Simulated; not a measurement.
# The honeycomb GeSe monolayer between two gates

Aim: charge, voltage and capacitance of the honeycomb GeSe monolayer in a field-effect set-up.

Calculated with an electronic-structure code; plane-wave DFT, LDA, built-in PAW.

### 1. The structure

The cell holds 2 atoms: 1 Se and 1 Ge. Cell: a = 3.670 Å, b = 3.670 Å, c = 33.950 Å, α = 90.0°, β = 90.0°, γ = 120.0°. Vacuum lies along c.

### 2. Relaxation

The starting cell is a guess, so the in-plane lattice and the atoms are relaxed first, with the slab cut off from its images along the normal.

Input file input.yaml:

```yaml
crystal:
  lattice:
    - [3.67, 0.0, 0.0]
    - [-1.835, 3.1783132319, 0.0]
    - [0.0, 0.0, 33.9500000013]
  atoms:
    - { symbol: Se, position: [0.6666666667, 0.3333333333, 0.4786450663] }
    - { symbol: Ge, position: [0.3333333333, 0.6666666667, 0.5213549337] }
  periodic: [true, true, false]
kpoints:
  mp_grid: { grid: [12, 12, 1] }
hamiltonian:
  xc: lda
scf:
  occupations: { method: fermi_dirac, width: 0.05 }
  convergence: { dr2_threshold: 1.0e-09 }
relax:
  f_tol: 0.004
  max_steps: 90
  cell: {}
output:
  write_potential: true
  write_density: true
  volumetric_format: npy
```

Started as:

```
$ dft run input.yaml --threads 4 --pin off --max-ram 6144MiB --backend cpu --events-out ev --progress --plain --runs-dir out
```

Numbers of over 12 decimals in the logs are rounded to 6 here.

The log of the run:

```text
Warning: relax.cell: scf.convergence.dr2_threshold = 1e-9 eV is looser than the 1.52552392257e-10 eV advised for a relaxation that steers and ends on the stress (1e-10 eV for each atom of the cell: 2, times the square of relax.cell.stress_2d_tol = 0.05 N/m over 11.4 Å (the atoms' height at the walk's start and 5 Å past either face), 4.367e-2 GPa, over a crystal's default 0.05). What an SCF threshold leaves in a stress goes as its square root, and in the free energy as the threshold itself, and one threshold admits the most on a small cell: [figures from the program's tests cut] Set scf.convergence.dr2_threshold to 1.52552392257e-10 eV or tighter. [rest of the remark cut]
Engine: dft, x86_64-unknown-linux-gnu
Pseudopotentials: kind: paw
Pseudopotential: Se, paw, valence charge 16, recommended cutoff 420 eV (normal), Se.paw
Pseudopotential: Ge, paw, valence charge 14, recommended cutoff 420 eV (normal), Ge.paw
Functional definition: SPW92
  exchange = slater_x
  correlation = pw_c
Crystal: 2 atoms, lattice volume = 396.007 Å³
Basis set: ecut = 420 eV, 7709 PW (Γ)
Bands: 19, of which v1, the nominal top of the filled ones, is band 15 counted from 1 (14 counted from 0)
Symmetry: 6 space group operations
Space group: P3m1 (ITA 156), of the structure as read, at distance tolerance 7.3e-5 Å
k-points: 19 of 144 (time reversal used)
Non-local potential: Se, projectors of the file, l = 0: 2, l = 1: 2, l = 2: 3, l = 3: 1
Non-local potential: Ge, projectors of the file, l = 0: 2, l = 1: 2, l = 2: 3, l = 3: 1
PAW form: soft (Blöchl's): semilocal exchange-correlation on the pseudo side does not see the compensation charge
PAW frozen core: Se, regenerated for the run's functional, and the local potential with it (the file was generated under x = pbe(κ = 0.804, μ = 0.219515), c = pbe(β = 0.066725))
PAW frozen core: Ge, regenerated for the run's functional, and the local potential with it (the file was generated under x = pbe(κ = 0.804, μ = 0.219515), c = pbe(β = 0.066725))
PAW one-centre angular grid: Se, 590 points (default); XC on 64 Gauss nodes
PAW one-centre angular grid: Ge, 590 points (default); XC on 64 Gauss nodes
Initial density: superposition of atomic densities (neutral atoms: chi_scale 0, normalization atom), corrected by the library's trained network
Initial wavefunctions: pseudopotential atomic-orbital guess
Functional: x = slater, c = lda
SCF iter   1: F=—  HF=-9599.039995 eV  |F-HF|=—  |Δ(HF+E_count)|=         —  Δρ=1.75e-3  dr2=1.49e-2  ethr=1.77e-3  ⟨swp⟩=10.5  Hψ=2412  notcnv=0
preconditioner: auto → Resta (q_TF=auto, 1.775 Å⁻¹)  ε∞=1.4  [insulator: Δε(μ)=2.204 eV  Ē_g=9.423 eV  σ=0.050 eV  W_gap=1.00  n_scr=18 (ndim 8)  ℏωp=5.9 eV  f_vac=0.832  D(μ)=0.00/eV (n_scr^D=0)  ε∞_Penn≈1.4  vacuum switching on, ρ_ref=6.4e-3 e/Å³]
SCF iter   2: F=—  HF=-9599.040015 eV  |F-HF|=—  |Δ(HF+E_count)|=   2.02e-5  Δρ=1.40e-3  dr2=3.06e-2  ethr=4.96e-5  ⟨swp⟩=3.6  Hψ=846  notcnv=0
SCF iter   3: F=—  HF=-9599.037774 eV  |F-HF|=—  |Δ(HF+E_count)|=   2.24e-3  Δρ=7.22e-4  dr2=1.07e-2  ethr=4.96e-5  ⟨swp⟩=3.1  Hψ=565  notcnv=0
SCF iter   4: F=—  HF=-9599.036991 eV  |F-HF|=—  |Δ(HF+E_count)|=   7.83e-4  Δρ=3.17e-4  dr2=1.99e-3  ethr=3.58e-5  ⟨swp⟩=1.7  Hψ=437  notcnv=0
SCF iter   5: F=—  HF=-9599.036870 eV  |F-HF|=—  |Δ(HF+E_count)|=   1.21e-4  Δρ=7.13e-5  dr2=7.54e-5  ethr=6.62e-6  ⟨swp⟩=2.1  Hψ=485  notcnv=0
SCF iter   6: F=—  HF=-9599.036871 eV  |F-HF|=—  |Δ(HF+E_count)|=   1.65e-6  Δρ=1.11e-5  dr2=1.30e-6  ethr=2.51e-7  ⟨swp⟩=2.4  Hψ=519  notcnv=0
SCF iter   7: F=—  HF=-9599.036887 eV  |F-HF|=—  |Δ(HF+E_count)|=   1.58e-5  Δρ=3.19e-6  dr2=2.92e-8  ethr=4.32e-9  ⟨swp⟩=3.1  Hψ=761  notcnv=0
SCF iter   8: F=—  HF=-9599.036887 eV  |F-HF|=—  |Δ(HF+E_count)|=   4.56e-8  Δρ=4.94e-7  dr2=1.26e-9  ethr=9.72e-11  ⟨swp⟩=2.7  Hψ=704  notcnv=0
SCF iter   9: F=-9599.036887 eV  HF=-9599.036887 eV  |F-HF|=1.38e-10  |Δ(HF+E_count)|=   9.89e-9  Δρ=1.07e-7  dr2=1.19e-10  ethr=3.33e-12  ⟨swp⟩=10.3  Hψ=2156  notcnv=0
SCF 1 converged in 9 iterations: F = -9599.036887 eV  dr2 = 1.19e-10
  greatest PAW one-centre occupation: 1.000 electrons in one spin orbital (limit 2), on the Se atom at site 0 (counted from 0), in its partial waves of l = 2
relax step   1: F+E_penalty+E_count = -9599.03688724 eV  Δ(F+E_penalty+E_count) = +0.000e0 eV  max|allowed force component| = 5.056e-1 eV/Å  Δτ_max = 0.0000 Å  P = -1.872 N/m  Ω = 396.007 Å³  fix = [c, alpha, beta]  reactions: c -0.000 N/m  (9 SCF iters, accepted)
Crystal: 2 atoms, lattice volume = 385.961 Å³
Basis set: ecut = 420 eV, 7433 PW (Γ)
Initial density: handed on by an earlier stage of this run
Initial wavefunctions: those handed on with the density
iter 1 solved again at ethr=1.18e-4 eV; its pass at ethr=3.10e-3 eV (dr2=3.55e-2 eV) is discarded
SCF iter   1: F=—  HF=-9599.070906 eV  |F-HF|=—  |Δ(HF+E_count)|=         —  Δρ=1.26e-3  dr2=3.52e-2  ethr=1.18e-4  ⟨swp⟩=2.1  Hψ=2347  notcnv=0
preconditioner: auto → Resta (q_TF=auto, 1.782 Å⁻¹)  ε∞=1.4  [insulator: Δε(μ)=2.159 eV  Ē_g=9.729 eV  σ=0.050 eV  W_gap=1.00  n_scr=18 (ndim 8)  ℏωp=6.0 eV  f_vac=0.834  D(μ)=0.00/eV (n_scr^D=0)  ε∞_Penn≈1.4  vacuum switching on, ρ_ref=6.9e-3 e/Å³]
SCF iter   2: F=—  HF=-9599.077206 eV  |F-HF|=—  |Δ(HF+E_count)|=   6.30e-3  Δρ=1.73e-3  dr2=9.27e-2  ethr=1.17e-4  ⟨swp⟩=4.6  Hψ=940  notcnv=0  recentre
SCF iter   3: F=—  HF=-9599.065641 eV  |F-HF|=—  |Δ(HF+E_count)|=   1.16e-2  Δρ=5.99e-4  dr2=3.47e-3  ethr=1.17e-4  ⟨swp⟩=3.9  Hψ=895  notcnv=0
SCF iter   4: F=—  HF=-9599.064744 eV  |F-HF|=—  |Δ(HF+E_count)|=   8.97e-4  Δρ=1.16e-4  dr2=3.39e-5  ethr=1.16e-5  ⟨swp⟩=2.3  Hψ=490  notcnv=0
SCF iter   5: F=—  HF=-9599.064734 eV  |F-HF|=—  |Δ(HF+E_count)|=   9.90e-6  Δρ=1.77e-5  dr2=1.22e-6  ethr=1.13e-7  ⟨swp⟩=3.1  Hψ=621  notcnv=0
SCF iter   6: F=—  HF=-9599.064748 eV  |F-HF|=—  |Δ(HF+E_count)|=   1.39e-5  Δρ=5.93e-6  dr2=8.88e-8  ethr=4.08e-9  ⟨swp⟩=2.9  Hψ=677  notcnv=0
SCF iter   7: F=—  HF=-9599.064748 eV  |F-HF|=—  |Δ(HF+E_count)|=   5.41e-8  Δρ=1.46e-6  dr2=7.30e-9  ethr=2.96e-10  ⟨swp⟩=2.7  Hψ=674  notcnv=0
SCF iter   8: F=-9599.064748 eV  HF=-9599.064748 eV  |F-HF|=3.89e-10  |Δ(HF+E_count)|=   8.94e-9  Δρ=2.52e-7  dr2=1.98e-10  ethr=3.33e-12  ⟨swp⟩=10.9  Hψ=2346  notcnv=0
SCF 2 converged in 8 iterations: F = -9599.064748 eV  dr2 = 1.98e-10
relax step   2: F+E_penalty+E_count = -9599.06474766 eV  Δ(F+E_penalty+E_count) = -2.786e-2 eV  max|allowed force component| = 4.122e-1 eV/Å  Δτ_max = 0.0359 Å  P = -0.605 N/m  Ω = 385.961 Å³  energy of the carried Pulay correction = +2.106e-4 eV  fix = [c, alpha, beta]  reactions: c -0.000 N/m  (8 SCF iters, accepted)
Crystal: 2 atoms, lattice volume = 377.275 Å³
Basis set: ecut = 420 eV, 7235 PW (Γ)
iter 1 solved again at ethr=9.73e-6 eV; its pass at ethr=3.10e-3 eV (dr2=2.92e-3 eV) is discarded
SCF iter   1: F=—  HF=-9599.084988 eV  |F-HF|=—  |Δ(HF+E_count)|=         —  Δρ=6.29e-4  dr2=3.04e-3  ethr=9.73e-6  ⟨swp⟩=2.2  Hψ=2444  notcnv=0
preconditioner: auto → Resta (q_TF=auto, 1.789 Å⁻¹)  ε∞=1.4  [insulator: Δε(μ)=2.223 eV  Ē_g=9.780 eV  σ=0.050 eV  W_gap=1.00  n_scr=18 (ndim 8)  ℏωp=6.0 eV  f_vac=0.832  D(μ)=0.00/eV (n_scr^D=0)  ε∞_Penn≈1.4  vacuum switching on, ρ_ref=6.9e-3 e/Å³]
SCF iter   2: F=—  HF=-9599.084377 eV  |F-HF|=—  |Δ(HF+E_count)|=   6.11e-4  Δρ=4.13e-4  dr2=2.97e-3  ethr=9.73e-6  ⟨swp⟩=3.2  Hψ=700  notcnv=0
SCF iter   3: F=—  HF=-9599.084195 eV  |F-HF|=—  |Δ(HF+E_count)|=   1.82e-4  Δρ=2.72e-4  dr2=1.59e-3  ethr=9.73e-6  ⟨swp⟩=2.5  Hψ=482  notcnv=0
SCF iter   4: F=—  HF=-9599.084012 eV  |F-HF|=—  |Δ(HF+E_count)|=   1.83e-4  Δρ=1.29e-4  dr2=2.21e-4  ethr=5.29e-6  ⟨swp⟩=1.6  Hψ=392  notcnv=0
SCF iter   5: F=—  HF=-9599.083982 eV  |F-HF|=—  |Δ(HF+E_count)|=   3.02e-5  Δρ=2.91e-5  dr2=8.05e-6  ethr=7.36e-7  ⟨swp⟩=2.2  Hψ=468  notcnv=0
SCF iter   6: F=—  HF=-9599.083980 eV  |F-HF|=—  |Δ(HF+E_count)|=   2.15e-6  Δρ=5.96e-6  dr2=2.05e-7  ethr=2.68e-8  ⟨swp⟩=2.2  Hψ=506  notcnv=0
SCF iter   7: F=—  HF=-9599.083994 eV  |F-HF|=—  |Δ(HF+E_count)|=   1.45e-5  Δρ=8.97e-7  dr2=4.49e-9  ethr=6.84e-10  ⟨swp⟩=2.6  Hψ=606  notcnv=0
SCF iter   8: F=-9599.083994 eV  HF=-9599.083994 eV  |F-HF|=6.91e-10  |Δ(HF+E_count)|=   4.37e-9  Δρ=2.54e-7  dr2=1.28e-10  ethr=3.33e-12  ⟨swp⟩=11.1  Hψ=2407  notcnv=0
SCF 3 converged in 8 iterations: F = -9599.083994 eV  dr2 = 1.28e-10
relax step   3: F+E_penalty+E_count = -9599.08399401 eV  Δ(F+E_penalty+E_count) = -1.925e-2 eV  max|allowed force component| = 9.583e-2 eV/Å  Δτ_max = 0.0214 Å  P = -0.403 N/m  Ω = 377.275 Å³  energy of the carried Pulay correction = +3.971e-4 eV  fix = [c, alpha, beta]  reactions: c -0.000 N/m  (8 SCF iters, accepted)
[...]
relax step   4: F+E_penalty+E_count = -9599.08795233 eV  Δ(F+E_penalty+E_count) = -3.958e-3 eV  max|allowed force component| = 1.220e-2 eV/Å  Δτ_max = 0.0114 Å  P = +0.053 N/m  Ω = 368.818 Å³  energy of the carried Pulay correction = +5.828e-4 eV  fix = [c, alpha, beta]  reactions: c +0.000 N/m  (8 SCF iters, accepted)
[...]
relax step   5: F+E_penalty+E_count = -9599.08799129 eV  Δ(F+E_penalty+E_count) = -3.896e-5 eV  max|allowed force component| = 4.333e-4 eV/Å  Δτ_max = 0.0013 Å  P = -0.003 N/m  Ω = 369.791 Å³  energy of the carried Pulay correction = +5.612e-4 eV  fix = [c, alpha, beta]  reactions: c -0.000 N/m  (5 SCF iters, accepted)
Initial wavefunctions: pseudopotential atomic-orbital guess (no wavefunctions were taken with the density)
iter 1 solved again at ethr=3.11e-7 eV; its pass at ethr=3.10e-3 eV (dr2=9.32e-5 eV) is discarded
SCF iter   1: F=—  HF=-9599.087405 eV  |F-HF|=—  |Δ(HF+E_count)|=         —  Δρ=2.01e-5  dr2=2.80e-7  ethr=3.11e-7  ⟨swp⟩=5.3  Hψ=3703  notcnv=0
preconditioner: auto → Resta (q_TF=auto, 1.795 Å⁻¹)  ε∞=1.4  [insulator: Δε(μ)=2.130 eV  Ē_g=9.807 eV  σ=0.050 eV  W_gap=1.00  n_scr=18 (ndim 8)  ℏωp=6.1 eV  f_vac=0.832  D(μ)=0.00/eV (n_scr^D=0)  ε∞_Penn≈1.4  vacuum switching on, ρ_ref=7.0e-3 e/Å³]
SCF iter   2: F=—  HF=-9599.087395 eV  |F-HF|=—  |Δ(HF+E_count)|=   1.04e-5  Δρ=1.32e-5  dr2=2.08e-7  ethr=9.33e-10  ⟨swp⟩=3.7  Hψ=846  notcnv=0
SCF iter   3: F=—  HF=-9599.087395 eV  |F-HF|=—  |Δ(HF+E_count)|=   3.36e-8  Δρ=3.48e-6  dr2=1.14e-8  ethr=6.94e-10  ⟨swp⟩=2.9  Hψ=587  notcnv=0
SCF iter   4: F=—  HF=-9599.087395 eV  |F-HF|=—  |Δ(HF+E_count)|=  3.75e-10  Δρ=7.09e-7  dr2=1.57e-8  ethr=3.81e-11  ⟨swp⟩=3.2  Hψ=672  notcnv=0
SCF iter   5: F=—  HF=-9599.087395 eV  |F-HF|=—  |Δ(HF+E_count)|=   1.40e-9  Δρ=5.64e-7  dr2=5.04e-9  ethr=3.81e-11  ⟨swp⟩=2.3  Hψ=429  notcnv=0
SCF iter   6: F=-9599.087395 eV  HF=-9599.087395 eV  |F-HF|=2.60e-10  |Δ(HF+E_count)|=  5.95e-10  Δρ=1.92e-7  dr2=3.28e-10  ethr=3.33e-12  ⟨swp⟩=12.3  Hψ=2631  notcnv=0
SCF 6 converged in 6 iterations: F = -9599.087395 eV  dr2 = 3.28e-10
  Residual-converged pass: ⟨swp⟩=1.1  Hψ=441  notcnv=0  max |occ|·‖R‖ = 6.8e-9 eV (tolerance 1.0e-8 eV)  dr2=3.28e-10  dr2_onsite=7.75e-12  max |Δocc| = 1.6e-20
relax step   6: F+E_penalty+E_count = -9599.08739481 eV  Δ(F+E_penalty+E_count) = +5.965e-4 eV  max|allowed force component| = 6.137e-4 eV/Å  Δτ_max = 0.0000 Å  P = -0.002 N/m  Ω = 369.791 Å³  fix = [c, alpha, beta]  reactions: c -0.000 N/m  stress off target by 1.71e-3 N/m on what of the cell is left free  SCF on the basis re-selected at this cell (its energy is not comparable with the rows above)  (6 SCF iters)
basis re-selected at this cell: Δ(F+E_penalty+E_count) = +5.965e-4 eV, ΔP = +0.001 N/m vs the last step (what re-selecting the basis moved, of the pressure what is left beyond the Pulay correction that the steps carried, after the strain that the cell walked since its last selection, with what the two solves' SCF thresholds leave and, on support functions, any second-order correction that the steps lacked; it is no measure of the basis error at this ecutwfc). The dense FFT grid was sized anew with the basis: this SCF ran on 24×24×240 points, the steps before it on 25×25×240, so part of this shift can come from that change (see relax.cell in the input reference). [rest of the remark cut]
WARN: The output density's exchange-correlation potential varies sharply where the density is thin. Do not read a vacuum level from v_tot or v_xc, or from such a field of the output density. On a cell that repeats whose density bears no net charge and no dipole along the vacuum's axis use v_es (v_loc + v_h of the components); under efield.dipole_correction with no amplitude use v_es + v_field, which holds any externa [...]
SCF converged after 6 iterations
Free energy (F): -9599.087395 eV
Harris-Foulkes:  -9599.087395 eV  (|F-HF|=2.60e-10)
Internal energy: -9599.087395 eV  (E = F + TS)
E sigma→0 (E₀):  -9599.087395 eV
Fermi energy:    -4.923491 eV
--- Per-component energies (eV) ---
  E_band       = -936.899792
  E_kinetic    = 229.641948
  E_local      = -60800.633974  (includes V_loc(G=0)·N_el)
  E_nonlocal   = -170.904049
  E_hartree    = 30031.916830
  E_xc         = -178.303654
  E_vxc        = -162.812325  (∫ρ·V_xc dr)
  E_paw        = -3764.204956  (= ΣΔE_a)
  E_vpaw       = -96.024396  (= ΣTr[D̂ρ^β])
  E_aug_tail   = -0.000322  (compensation charges beyond the density's cutoff)
  E_ewald      = 25049.275095
  E_core_change = 4.125688  (= ΣΔE_core)
  E_smearing   = -0.000000  (= −TS)
  E_closure    = 0.000000  (closes the sum)
  Σ components = -9599.087395   (vs F -9599.087395, Δ=0.00e0)
--- Forces (eV/Å), atoms counted from 1 ---
  atom   1  Se    -0.00000000    -0.00000000    -0.00063541
  atom   2  Ge     0.00000000    -0.00000000     0.00059192
  max |Σ_I F_I| component: 4.35e-5 eV/Å
--- 2D stress c σ (N/m, compression-positive) ---
       -0.001712      -0.000000       0.000000
       -0.000000      -0.001712       0.000000
        0.000000       0.000000      -0.000000
  P = ½ c Tr σ = -0.0017 N/m
--- Band table (eV; the first three rows and the last of 19) ---
  k-point 0: bands = [... 11 lower, -12.6301, -6.4926, -5.9687, -5.9687, -3.2474, -1.1416, -1.1416, -0.5403]
  k-point 1: bands = [... 11 lower, -12.5928, -6.7800, -6.3359, -6.1234, -2.7754, -1.4282 (-1.4282°), -1.0028, -0.3851]
  k-point 2: bands = [... 11 lower, -12.5181, -7.9610, -6.4927, -6.2508, -2.8839, -1.2913 (-1.2913°), -0.7402, -0.0277]
  k-point 18: bands = [... 11 lower, -13.4696, -10.0569, -8.2684, -7.0041, -3.6919, -1.4037, -0.5762, 2.5512]
  ° read free of the cell's end (the report's vacuum.weakly_bound_levels)
--- Relaxed structure (5 steps of the walk, 5 accepted, 1 SCFs on fresh bases) ---
  F+E_penalty+E_count = -9599.08739481 eV   max|allowed force component| = 6.137e-4 eV/Å   (the final SCF, on the basis selected at the relaxed cell)
  cell:  # Å, volume = 369.7906 Å³
    - [3.546441, -9.145195664545183e-18, 0]
    - [-1.773221, 3.071308, 0]
    - [0, 0, 33.9500000013]
  atoms:
    - { symbol: Se, position: [0.666667, 0.333333, 0.478775] }
    - { symbol: Ge, position: [0.333333, 0.666667, 0.521225] }
```

It took 26 s on 4 threads of Intel Xeon Platinum 8488C (Sapphire Rapids), shared host; peak memory 0.72 GiB; 59 s of CPU time.

Relaxation path:

| step | energy less that of the first step (eV) | largest force component (eV/Å) | volume (Å³) |
| --- | --- | --- | --- |
| 1 | 0.0000 | 0.5056 | 396.01 |
| 2 | -0.0279 | 0.4122 | 385.96 |
| 3 | -0.0471 | 0.0958 | 377.27 |
| 4 | -0.0511 | 0.0122 | 368.82 |
| 5 | -0.0511 | 0.0004 | 369.79 |
| 6* | -0.0505 | 0.0006 | 369.79 |

Relaxation steps marked * repeat the geometry before them on a plane-wave basis chosen anew for their cell, so energy and pressure can jump there.

The run keeps the 6 symmetry operations that it works with, so distortions that break them were not tested.

| cell as run | before | after | change |
| --- | --- | --- | --- |
| a (Å) | 3.670 | 3.546 | -3.4 % |
| b (Å) | 3.670 | 3.546 | -3.4 % |

The relaxed structure:

```xyz
2
Lattice="3.5464 0.0000 0.0000 -1.7732 3.0713 0.0000 0.0000 0.0000 33.9500" Properties=species:S:1:pos:R:3
Se    1.7732    1.0238   16.2544
Ge    0.0000    2.0475   17.6956
```

Numbers from this step:

- gap on the k-mesh: 2.130 eV

The lattice constant a goes from 3.670 to 3.546 Å.

[end of part 1 of 3]

[Logs are printed without paths, hosts, clocks, repeated set-up lines and the standing remarks that a program may print on its own settings, such as how far it seeks lower states.]

[Hosts, paths, dates, database ids (printed as entryN), source tags and the programs' standing remarks are cut or masked in the printed files.]

[Maps of the electrostatic potential energy from the program leave out the sawtooth potential of an applied field or a dipole correction, so their vacuum need not be flat; planar profiles and work functions include it.]
